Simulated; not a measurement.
# Electroresistance of TaC/ZnO/NbC, part 4 of 6

Both polarities of the barrier in TaC/ZnO/NbC, relaxed and compared. The lower electrode is TaC rock salt(111), the upper one NbC rock salt(111); the barrier is ZnO wurtzite(0001) (whole bilayers). In the first transport cell, after relaxation, the nearest pair of electrode and barrier is Ta–O at 2.08 Å, along the normal, at the lower face and C–Zn at 2.02 Å, along the normal, at the upper one. All share a net of side 3.168 Å, which strains the lower electrode by +0.0 %, the upper one by -0.4 % and the barrier by -3.7 %, against typed lattice constants near PBE's. The first steps treat the bulk electrodes alone.

PBE DFT, plane waves, PAW files (the session's first sound run).

So far. Step 4 (Relaxing the interfaces, box 37 Å, polarity O face on …): The largest force component on a free atom ends at 0.016 eV/Å. At one or more of this run's solves the program warned of density in the dipole ramp over its bound, where dipole, forces and levels can be off. Step 5 (Transmission over a wide range of energy, polarity O …): At the Fermi level the transmission is 0.031, as a zone mean for one spin on this coarse mesh.

### 6. Conductance on a fine mesh, polarity O face on the lower electrode, gap between the electrodes 13.17 Å

Level of this step: PBE DFT, plane waves, PAW files; ballistic transmission by layer matching between semi-infinite leads.

The conductance needs T(E) within ten thermal energies of the Fermi level, on steps under 1.5 kT, and a finer mesh (30×30), since the current can rest on few wavevectors.

The input, input.yaml:

```yaml
crystal:
  lattice:
    - [3.168, 0.0, 0.0]
    - [-1.584, 2.7435684792, 0.0]
    - [0.0, 0.0, 62.8658766811]
  atoms:
    - { symbol: Ta, position: [0.33333333, 0.66666667, 0.1113481648] }
    - { symbol: C, position: [0.66666667, 0.33333333, 0.1318846651] }
    - { symbol: Ta, position: [0.0, 0.0, 0.1524211654] }
    - { symbol: C, position: [0.33333333, 0.66666667, 0.1729576656] }
    - { symbol: Ta, position: [0.66666667, 0.33333333, 0.1934941659] }
    - { symbol: C, position: [0.0, 0.0, 0.2140306661] }
    - { symbol: Ta, position: [0.33333333, 0.66666667, 0.2345671664] }
    - { symbol: C, position: [0.66666667, 0.33333333, 0.2551036666] }
    - { symbol: Ta, position: [0.0, 0.0, 0.2756401669] }
    - { symbol: C, position: [0.33333333, 0.66666667, 0.2961766671] }
    - { symbol: Ta, position: [0.66666667, 0.33333333, 0.3167131674] }
    - { symbol: C, position: [0.0, 0.0, 0.3372496676] }
    - { symbol: Ta, position: [0.33333333, 0.66666667, 0.3577861679] }
    - { symbol: C, position: [0.66666667, 0.33333333, 0.3783226681] }
    - { symbol: Ta, position: [0.0, 0.0, 0.395157217] }
    - { symbol: O, position: [0.0, 0.0, 0.4282063651] }
    - { symbol: Zn, position: [0.33333333, 0.66666667, 0.441232968] }
    - { symbol: O, position: [0.33333333, 0.66666667, 0.4719429622] }
    - { symbol: Zn, position: [0.0, 0.0, 0.4848881063] }
    - { symbol: O, position: [0.0, 0.0, 0.5157122638] }
    - { symbol: Zn, position: [0.33333333, 0.66666667, 0.5284796961] }
    - { symbol: O, position: [0.33333333, 0.66666667, 0.5593351121] }
    - { symbol: Zn, position: [0.0, 0.0, 0.5725620281] }
    - { symbol: C, position: [0.0, 0.0, 0.6046325407] }
    - { symbol: Nb, position: [0.33333333, 0.66666667, 0.6207377169] }
    - { symbol: C, position: [0.66666667, 0.33333333, 0.6413464952] }
    - { symbol: Nb, position: [0.0, 0.0, 0.6619552735] }
    - { symbol: C, position: [0.33333333, 0.66666667, 0.6825640519] }
    - { symbol: Nb, position: [0.66666667, 0.33333333, 0.7031728302] }
    - { symbol: C, position: [0.0, 0.0, 0.7237816085] }
    - { symbol: Nb, position: [0.33333333, 0.66666667, 0.7443903868] }
    - { symbol: C, position: [0.66666667, 0.33333333, 0.7649991652] }
    - { symbol: Nb, position: [0.0, 0.0, 0.7856079435] }
    - { symbol: C, position: [0.33333333, 0.66666667, 0.8062167218] }
    - { symbol: Nb, position: [0.66666667, 0.33333333, 0.8268255002] }
    - { symbol: C, position: [0.0, 0.0, 0.8474342785] }
    - { symbol: Nb, position: [0.33333333, 0.66666667, 0.8680430568] }
    - { symbol: C, position: [0.66666667, 0.33333333, 0.8886518352] }
kpoints:
  mp_grid: { grid: [12, 12, 1] }
scf:
  occupations: { method: fermi_dirac, width: 0.1 }
  max_iter: 150
hamiltonian:
  xc: pbe
output:
  transmission:
    kmesh: [30, 30]
    e_range: [-0.26, 0.27]
    de: 0.0375
    leads: [[6, 8], [30, 32]]
```

On the command line:

```
dft run input.yaml --threads 4 --pin off --max-ram 10240MiB --backend cpu --events-out ev --progress --plain --runs-dir out
```

Numbers of over 12 decimals in the logs are rounded to 6 here.

The log of the run:

```text
[...]
Crystal: 38 atoms, lattice volume = 546.407 Å³
Basis set: ecut = 420 eV, 10603 PW (Γ)
Bands: 202, of which v1, the nominal top of the filled ones, is band 164 counted from 1 (163 counted from 0)
Symmetry: 6 space group operations
[...]
k-points: 19 of 144 (time reversal used)
[...]
SCF iter   1: F=—  HF=-130645.720649 eV  |F-HF|=—  |Δ(HF+E_count)|=         —  Δρ=1.51e-2  dr2=1.38e2  ethr=1.77e-3  ⟨swp⟩=9.1  Hψ=18796  notcnv=0  defer=8
[...]
SCF iter  11: F=-130644.836386 eV  HF=-130644.836386 eV  |F-HF|=1.18e-8  |Δ(HF+E_count)|=   1.04e-8  Δρ=1.85e-6  dr2=2.53e-8  ethr=3.06e-11  ⟨swp⟩=3.2  Hψ=8457  notcnv=0
SCF 1 converged in 11 iterations: F = -130644.836386 eV  dr2 = 2.53e-8
[...]
transmission: 485 of 4823 steps passed
transmission: 970 of 4823 steps passed
[...]
transmission: 4823 of 4823 steps passed
SCF converged after 11 iterations
Free energy (F): -130644.836386 eV
[...]
Internal energy: -130644.415631 eV  (E = F + TS)
E sigma→0 (E₀):  -130644.626008 eV
Entropy (-TS):   -0.420755 eV (-11.073 meV/atom)
Fermi energy:    12.104390 eV
[...]
--- Band table (eV; the first three rows and the last of 19) ---
  k-point 0: bands = [... 160 lower, 11.5527, 11.5977, 11.6422, 11.6422, 11.8433, 11.8433, 11.9773, 12.1242, ... 34 higher]
  k-point 1: bands = [... 160 lower, 11.4862, 11.5804, 11.6515, 11.7467, 11.9066, 12.0612, 12.1392, 12.1621, ... 34 higher]
  k-point 2: bands = [... 160 lower, 11.4100, 11.5312, 11.6754, 11.7286, 11.9729, 12.0006, 12.0359, 12.2834, ... 34 higher]
  k-point 18: bands = [... 160 lower, 12.7544, 12.8559, 12.9331, 12.9766, 12.9790, 12.9798, 13.1277, 13.3363, ... 34 higher]
--- Transmission ---
  basis      : 85 plane waves across, 53 finite elements along
  points     : 91, standing for a mesh of 30 x 30
  filling    : by the input's occupations and mesh, since the crystals that have channels conduct as metals do. If one of these is a semiconductor, that mesh has misplaced its level
[...]
filled         : 7.6 meV under the level at which it is neutral
    channels       : 1.260000e0 a spin
    conductance    : 1.1221e15 S/m² at 300 K; may be off by some 0.0 % by where its bands' edges are placed, 3.5 % from the k-mesh, 0.3 % from the distance to neutral
    slowest decay  : 0.0848 /Å at (0.3333, 0.3000)
[...]
filled         : 2.6 meV over the level at which it is neutral
    channels       : 1.260000e0 a spin
[...]
slowest decay  : 0.1881 /Å at (0.3333, 0.3000)
  junction   : crystal 0 to crystal 1, 17.21 to 46.91 Å
    transmission   : 1.624144e-2 a spin
    conductance    : 1.2503e13 S/m² at 300 K (5.5404e12 on every other point, 1.1957e13 on every other energy)
    error estimate : 4.4 % from the energy spacing and 1.1 % from band edges of the leads and from resonances (wavevectors taken as independent; lower de), 79.2 % from the k-mesh, 137.0 % from the steps of its leads' Hamiltonians or their offsets (lay more layers), 3.6 % from the distance to neutral
    resistance     : 7.9089e-2 Ω µm² beyond half of each lead's own
```

The job ended after 4.1 min (4 threads of Arm Neoverse V1, shared host; peak memory 3.3 GiB; 15 min of CPU time).

Numbers from this step:

| Property | Result |
| --- | --- |
| transmission at the Fermi level (a spin, zone mean) | 0.01624 |
| channels of the lower lead | 1.26 |
| channels of the upper lead | 1.26 |
| ballistic conductance of the lower lead | 1.12e15 S/m² |
| ballistic conductance of the upper lead | 1.12e15 S/m² |
| junction conductance | 1.25e13 S/m² |
| error estimates by source, in the log's order | 4.4, 1.1, 79.2, 137, 3.6 % |
| resistance-area product beyond the leads | 0.07909 Ω um² |

One spin. The transmission, zone mean by energy, zero at the Fermi level:

```csv
energy (eV),"transmission, zone mean"
-0.260,0.00821
-0.223,0.00908
-0.185,0.00869
-0.147,0.0130
-0.110,0.00795
-0.072,0.00717
-0.035,0.00972
0.003,0.0162
0.040,0.0177
0.077,0.0153
0.115,0.0162
0.152,0.0140
0.190,0.0129
0.228,0.0153
0.265,0.0210
```

One spin. Table of open channels, zone mean by energy, zero at the Fermi level:

```csv
energy (eV),lower lead,upper lead
-0.260,1.18,1.12
-0.223,1.21,1.12
-0.185,1.24,1.12
-0.147,1.23,1.15
-0.110,1.21,1.23
-0.072,1.23,1.24
-0.035,1.23,1.26
0.003,1.26,1.26
0.040,1.27,1.26
0.077,1.29,1.26
0.115,1.31,1.27
0.152,1.36,1.27
0.190,1.34,1.27
0.228,1.34,1.3
0.265,1.35,1.37
```

Transmission over k1 and k2. At 0.0025 eV from the Fermi level; zeros and values more than six decades under the largest are shown at that floor.

log10 of the mean of each cell; the least values stand at a floor. Values, 12 rows by 16 columns:
```
-4.3 -3.6 -3.1 -4.5 -5.1 -4.9 -3.4 -3.2 -3.7 -4.3 -4.1 -4.6 -6.1 -5.0 -4.2 -4.5
-3.4 -3.1 -3.3 -4.3 -4.8 -4.6 -4.6 -3.7 -3.2 -3.2 -3.6 -4.7 -6.1 -6.1 -5.6 -4.3
-5.5 -4.9 -4.6 -4.8 -5.2 -5.5 -5.4 -5.3 -4.8 -4.6 -4.9 -5.4 -5.9 -6.1 -6.1 -6.1
-5.1 -5.0 -4.6 -5.0 -6.0 -5.2 -4.1 -4.2 -5.7 -5.2 -4.7 -4.8 -5.2 -4.8 -4.4 -4.3
-3.4 -3.6 -4.6 -5.0 -5.7 -3.2 -0.9 -0.4 -1.0 -1.9 -5.0 -4.8 -4.8 -3.7 -3.3 -4.4
-4.5 -3.1 -3.5 -4.7 -5.7 -3.3 -0.5 -0.7 -0.6 -0.6 -2.6 -5.7 -4.9 -3.6 -3.1 -4.4
-4.6 -3.9 -3.1 -4.2 -5.0 -5.2 -1.6 -0.4 -0.6 -0.3 -1.0 -4.4 -5.5 -4.5 -3.4 -3.2
-3.7 -4.2 -3.5 -4.6 -4.8 -4.8 -5.3 -3.4 -1.1 -0.9 -2.7 -4.7 -5.7 -4.7 -4.8 -3.8
-5.8 -5.4 -5.5 -5.9 -5.2 -4.8 -4.8 -5.2 -5.7 -5.4 -5.4 -5.9 -5.4 -4.7 -4.8 -5.2
-5.1 -6.1 -6.1 -6.1 -6.0 -4.9 -4.2 -4.1 -4.4 -4.9 -4.9 -4.8 -4.8 -4.3 -4.1 -4.3
-3.7 -4.5 -5.5 -6.1 -5.7 -4.0 -3.3 -3.1 -3.1 -3.5 -4.7 -4.8 -4.8 -3.6 -3.0 -3.2
-5.0 -4.3 -3.7 -5.5 -5.8 -4.1 -3.8 -4.8 -4.2 -3.3 -3.6 -5.2 -5.3 -3.7 -3.3 -4.5
```
Columns: k1 (b1) from -0.5 to 0.467; rows upwards: k2 (b2) from -0.5 to 0.467.

G = 1.3e13 S/m² (1/G = 0.0800 Ω µm²). The largest error estimate is 137 %, from the leads' potential steps. In the worse lead the potential repeats within 66 meV, which the program flags as too much for a lead, so G carries that doubt. By hand, Landauer's formula with T at one energy: G = (e²/h) ΣT / A = 3.874e-5 S × 0.0325 / 8.692 Å² = 1.4e13 S/m², with T summed over both spins. The printed value averages T over the Fermi window and is 0.86 times this.

### 7. Relaxation, box 36.4 Å, polarity Zn face on the lower electrode

This step: PBE DFT, plane waves, PAW files.

System of this step: TaC/ZnO/NbC. The cell holds 16 atoms: 4 C, 2 Ta, 4 Zn, 4 O and 2 Nb. Its edges and angles: a = 3.168 Å, b = 3.168 Å, c = 36.408 Å, α = 90.0°, β = 90.0°, γ = 120.0°. Vacuum lies along c.

The new interface needs a relaxation of its own, since bond lengths at the faces set the dipole and the overlap. A short slab in vacuum serves: only the barrier and the layers next to it are taken over, and later cells can add or drop layers in the barrier's middle. The dipole correction removes the field that unlike faces would set up across the vacuum.

The input, input.yaml:

```yaml
crystal:
  lattice:
    - [3.168, 0.0, 0.0]
    - [-1.584, 2.7435684792, 0.0]
    - [0.0, 0.0, 36.4076029218]
  atoms:
    - { symbol: C, position: [0.0, 0.0, 0.2197343235] }
    - { symbol: Ta, position: [0.33333333, 0.66666667, 0.2552548828] }
    - { symbol: C, position: [0.66666667, 0.33333333, 0.290775442] }
    - { symbol: Ta, position: [0.0, 0.0, 0.3262960012] }
    - { symbol: Zn, position: [0.33333333, 0.66666667, 0.390567657] }
    - { symbol: O, position: [0.66666667, 0.33333333, 0.4084899832] }
    - { symbol: Zn, position: [0.66666667, 0.33333333, 0.4652440163] }
    - { symbol: O, position: [0.33333333, 0.66666667, 0.4831663425] }
    - { symbol: Zn, position: [0.33333333, 0.66666667, 0.5399203755] }
    - { symbol: O, position: [0.66666667, 0.33333333, 0.5578427017] }
    - { symbol: Zn, position: [0.66666667, 0.33333333, 0.6145967347] }
    - { symbol: O, position: [0.33333333, 0.66666667, 0.6325190609] }
    - { symbol: C, position: [0.33333333, 0.66666667, 0.6728952429] }
    - { symbol: Nb, position: [0.66666667, 0.33333333, 0.7086853874] }
    - { symbol: C, position: [0.0, 0.0, 0.7444755319] }
    - { symbol: Nb, position: [0.33333333, 0.66666667, 0.7802656765] }
kpoints:
  mp_grid: { grid: [8, 8, 1] }
scf:
  occupations: { method: fermi_dirac, width: 0.1 }
  max_iter: 150
hamiltonian:
  xc: pbe
efield:
  axis: 3
  dipole_correction: true
relax:
  f_tol: 0.04
  max_steps: 90
output:
  forces: true
```

The log of the run:

```text
[...]
Crystal: 16 atoms, lattice volume = 316.441 Å³
Basis set: ecut = 420 eV, 6121 PW (Γ), exchange–correlation on 48×48×500 points (8 copies of the dense FFT grid, shifted against one another)
Bands: 86, of which v1, the nominal top of the filled ones, is band 70 counted from 1 (69 counted from 0)
Symmetry: 6 space group operations
[...]
k-points: 10 of 64 (time reversal used)
[...]
SCF iter   1: F=—  HF=-45515.646811 eV  |F-HF|=—  |Δ(HF+E_count)|=         —  Δρ=9.64e-3  dr2=5.56e0  ethr=1.77e-3  p=0.061 e·Å  D=3.49e-2 V/Å  ΔV_dip=-1.27 eV  dr2_dipole=7.05e0  V_vac-E_F(+/−)=5.22/6.48 eV  ⟨swp⟩=8.0  Hψ=4096  notcnv=0  defer=13
[...]
SCF iter   8: F=-45515.492803 eV  HF=-45515.492807 eV  |F-HF|=3.83e-6  |Δ(HF+E_count)|=   5.63e-6  Δρ=4.22e-5  dr2=6.23e-6  ethr=2.86e-8  p=0.105 e·Å  D=5.99e-2 V/Å  ΔV_dip=-2.18 eV  dr2_dipole=1.64e-7  V_vac-E_F(+/−)=4.45/6.63 eV  ⟨swp⟩=3.9  Hψ=3762  notcnv=0
[...]
SCF 1 converged in 8 iterations: F = -45515.492803 eV  dr2 = 6.23e-6
[...]
relax step   1: F+E_penalty+E_count = -45515.49280317 eV  Δ(F+E_penalty+E_count) = +0.000e0 eV  max|allowed force component| = 3.283e0 eV/Å  Δτ_max = 0.0000 Å  (8 SCF iters, dr2 threshold 4.00e-5 eV, accepted)
[...]
SCF iter   7: F=-45516.422339 eV  HF=-45516.422366 eV  |F-HF|=2.80e-5  |Δ(HF+E_count)|=   6.60e-5  Δρ=7.89e-5  dr2=3.36e-5  ethr=7.14e-8  p=0.114 e·Å  D=6.54e-2 V/Å  ΔV_dip=-2.38 eV  dr2_dipole=4.80e-6  V_vac-E_F(+/−)=4.37/6.75 eV  ⟨swp⟩=3.8  Hψ=3567  notcnv=0
[...]
SCF 2 converged in 7 iterations: F = -45516.422339 eV  dr2 = 3.36e-5
[...]
relax step   2: F+E_penalty+E_count = -45516.42233851 eV  Δ(F+E_penalty+E_count) = -9.295e-1 eV  max|allowed force component| = 1.273e0 eV/Å  Δτ_max = 0.1957 Å  (7 SCF iters, dr2 threshold 1.00e-4 eV, accepted)
[...]
SCF iter   6: F=-45516.654772 eV  HF=-45516.654786 eV  |F-HF|=1.43e-5  |Δ(HF+E_count)|=   2.76e-6  Δρ=5.20e-5  dr2=2.09e-5  ethr=7.14e-8  p=0.119 e·Å  D=6.78e-2 V/Å  ΔV_dip=-2.47 eV  dr2_dipole=7.19e-7  V_vac-E_F(+/−)=4.38/6.85 eV  ⟨swp⟩=3.7  Hψ=3628  notcnv=0
[...]
SCF 3 converged in 6 iterations: F = -45516.654772 eV  dr2 = 2.09e-5
relax step   3: F+E_penalty+E_count = -45516.65477167 eV  Δ(F+E_penalty+E_count) = -2.324e-1 eV  max|allowed force component| = 7.129e-1 eV/Å  Δτ_max = 0.0741 Å  (6 SCF iters, dr2 threshold 1.00e-4 eV, accepted)
[...]
relax step   4: F+E_penalty+E_count = -45516.73747172 eV  Δ(F+E_penalty+E_count) = -8.270e-2 eV  max|allowed force component| = 4.806e-1 eV/Å  Δτ_max = 0.0704 Å  (7 SCF iters, dr2 threshold 7.64e-5 eV, accepted)
[...]
relax step   5: F+E_penalty+E_count = -45516.76283452 eV  Δ(F+E_penalty+E_count) = -2.536e-2 eV  max|allowed force component| = 2.161e-1 eV/Å  Δτ_max = 0.0659 Å  (7 SCF iters, dr2 threshold 7.24e-5 eV, accepted)
[...]
relax step   6: F+E_penalty+E_count = -45516.76396961 eV  Δ(F+E_penalty+E_count) = -1.135e-3 eV  max|allowed force component| = 1.585e-1 eV/Å  Δτ_max = 0.0305 Å  (6 SCF iters, dr2 threshold 9.45e-6 eV, accepted)
[...]
relax step   7: F+E_penalty+E_count = -45516.76602192 eV  Δ(F+E_penalty+E_count) = -2.052e-3 eV  max|allowed force component| = 1.691e-2 eV/Å  Δτ_max = 0.0180 Å  (5 SCF iters, dr2 threshold 5.08e-6 eV, accepted)
[...]
SCF iter   4: F=-45516.766026 eV  HF=-45516.766026 eV  |F-HF|=3.56e-8  |Δ(HF+E_count)|=   7.32e-8  Δρ=3.52e-6  dr2=7.53e-8  ethr=7.14e-11  p=0.119 e·Å  D=6.80e-2 V/Å  ΔV_dip=-2.47 eV  dr2_dipole=7.67e-10  V_vac-E_F(+/−)=4.39/6.86 eV  ⟨swp⟩=4.0  Hψ=3771  notcnv=0
[...]
SCF 8 converged in 4 iterations: F = -45516.766026 eV  dr2 = 7.53e-8
relax step   8: F+E_penalty+E_count = -45516.76602610 eV  Δ(F+E_penalty+E_count) = -4.184e-6 eV  max|allowed force component| = 1.632e-2 eV/Å  Δτ_max = 0.0000 Å  (4 SCF iters, accepted)
SCF converged after 4 iterations
Free energy (F): -45516.766026 eV
[...]
Internal energy: -45516.559924 eV  (E = F + TS)
E sigma→0 (E₀):  -45516.662975 eV
Entropy (-TS):   -0.206102 eV (-12.881 meV/atom)
Fermi energy:    5.575123 eV
Dipole field:    D = 0.067929 V/Å  (p = 0.118791 e·Å, saw-weighted, corrected)
Work function:   Φ+ = 4.3908 eV   Φ− = 6.8641 eV
[...]
Vacuum region:   at the solve's end the planar-averaged density reaches 1.66e-5 e/Å³ inside the ramp window [0.9225, 0.0775] (bound 1e-5 e/Å³), and -8.70e-6 e/Å³ on another of its planes; by the running means of the window's planes the mean density over a ramp is at most 1.36e-5 e/Å³, which is held to the bound (the quickstart, § The vacuum guard, A window that rings)
[...]
--- Forces (eV/Å), atoms counted from 1 ---
  atom   1  C      0.00000000     0.00000000     0.00412922
  atom   2  Ta     0.00000000     0.00000000     0.00991646
  atom   3  C      0.00000000    -0.00000000     0.01365488
  atom   4  Ta     0.00000000     0.00000000    -0.01441885
  atom   5  Zn     0.00000000    -0.00000000    -0.00966014
  atom   6  O     -0.00000000    -0.00000000    -0.00398051
  atom   7  Zn     0.00000000     0.00000000    -0.00295962
  atom   8  O     -0.00000000     0.00000000     0.00411197
  atom   9  Zn     0.00000000    -0.00000000    -0.00181501
  atom  10  O     -0.00000000    -0.00000000    -0.00116630
  atom  11  Zn     0.00000000     0.00000000     0.00018303
  atom  12  O      0.00000000     0.00000000     0.00183722
  atom  13  C      0.00000000     0.00000000     0.00714501
  atom  14  Nb     0.00000000     0.00000000    -0.01633081
  atom  15  C      0.00000000    -0.00000000     0.00813778
  atom  16  Nb     0.00000000     0.00000000     0.00103230
  max |Σ_I F_I| component: 1.83e-4 eV/Å
--- Relaxed structure (8 steps of the walk, 8 accepted, 0 SCFs on fresh bases) ---
  F+E_penalty+E_count = -45516.76602610 eV   max|allowed force component| = 1.632e-2 eV/Å
  atoms:
    - { symbol: C, position: [-3.3285953844184947e-17, -1.6190752459684466e-17, 0.222260] }
    - { symbol: Ta, position: [0.333333, 0.666667, 0.248929] }
    - { symbol: C, position: [0.666667, 0.333333, 0.290530] }
    - { symbol: Ta, position: [-4.5690417237481896e-17, -1.6190752459683117e-17, 0.320402] }
    - { symbol: Zn, position: [0.333333, 0.666667, 0.385291] }
    - { symbol: O, position: [0.666667, 0.333333, 0.410010] }
    - { symbol: Zn, position: [0.666667, 0.333333, 0.463156] }
    - { symbol: O, position: [0.333333, 0.666667, 0.485498] }
    - { symbol: Zn, position: [0.333333, 0.666667, 0.538596] }
    - { symbol: O, position: [0.666667, 0.333333, 0.561110] }
    - { symbol: Zn, position: [0.666667, 0.333333, 0.614176] }
    - { symbol: O, position: [0.333333, 0.666667, 0.635793] }
    - { symbol: C, position: [0.333333, 0.666667, 0.676070] }
    - { symbol: Nb, position: [0.666667, 0.333333, 0.711603] }
[...]
- { symbol: Nb, position: [0.333333, 0.666667, 0.779469] }
```

The job ended after 50 s (4 threads; peak memory 1 GiB).

The steps of the relaxation:

```csv
step,energy less that of the first step (eV),largest force component (eV/Å)
1,0.0000,3.2833
2,-0.9295,1.2734
3,-1.1620,0.7129
4,-1.2447,0.4806
5,-1.2700,0.2161
6,-1.2712,0.1585
7,-1.2732,0.0169
8,-1.2732,0.0163
```

The run keeps the 6 symmetry operations that it works with, so distortions that break them were not tested.

The atoms that moved most (Å):

```csv
atom,dx,dy,dz,length
Ta2,0.000,0.000,-0.230,0.230
Ta4,0.000,0.000,-0.215,0.215
Zn5,0.000,0.000,-0.192,0.192
C15,0.000,0.000,0.122,0.122
O12,0.000,0.000,0.119,0.119
O10,0.000,0.000,0.119,0.119
C13,0.000,0.000,0.116,0.116
Nb14,0.000,0.000,0.106,0.106
```

The relaxed structure:

```cif
data_structure
_symmetry_space_group_name_H-M 'P 1'
_symmetry_Int_Tables_number 1
_cell_length_a 3.1680
_cell_length_b 3.1680
_cell_length_c 36.4076
_cell_angle_alpha 90.000
_cell_angle_beta 90.000
_cell_angle_gamma 120.000
_cell_volume 316.44
loop_
_atom_site_label
_atom_site_type_symbol
_atom_site_fract_x
_atom_site_fract_y
_atom_site_fract_z
_atom_site_occupancy
C1 C 0.00000 0.00000 0.22226 1
Ta2 Ta 0.33333 0.66667 0.24893 1
C3 C 0.66667 0.33333 0.29053 1
Ta4 Ta 0.00000 0.00000 0.32040 1
Zn5 Zn 0.33333 0.66667 0.38529 1
O6 O 0.66667 0.33333 0.41001 1
Zn7 Zn 0.66667 0.33333 0.46316 1
O8 O 0.33333 0.66667 0.48550 1
Zn9 Zn 0.33333 0.66667 0.53860 1
O10 O 0.66667 0.33333 0.56111 1
Zn11 Zn 0.66667 0.33333 0.61418 1
O12 O 0.33333 0.66667 0.63579 1
C13 C 0.33333 0.66667 0.67607 1
Nb14 Nb 0.66667 0.33333 0.71160 1
C15 C 0.00000 0.00000 0.74784 1
Nb16 Nb 0.33333 0.66667 0.77947 1
```

Numbers from this step:

```yaml
free_energy: -45516.7660 eV
fermi_energy: 5.575 eV
```

The largest force component on a free atom ends at 0.016 eV/Å. At one or more of this run's solves the program warned of density in the dipole ramp over its bound, where dipole, forces and levels can be off.

(Part 4 of 6 ends here.)

[Logs are printed without paths, hosts, clocks, repeated set-up lines and the standing remarks that a program may print on its own settings, such as how far it seeks lower states.]

[Hosts, paths, dates, database ids (printed as entryN), source tags and the programs' standing remarks are cut or masked in the printed files.]
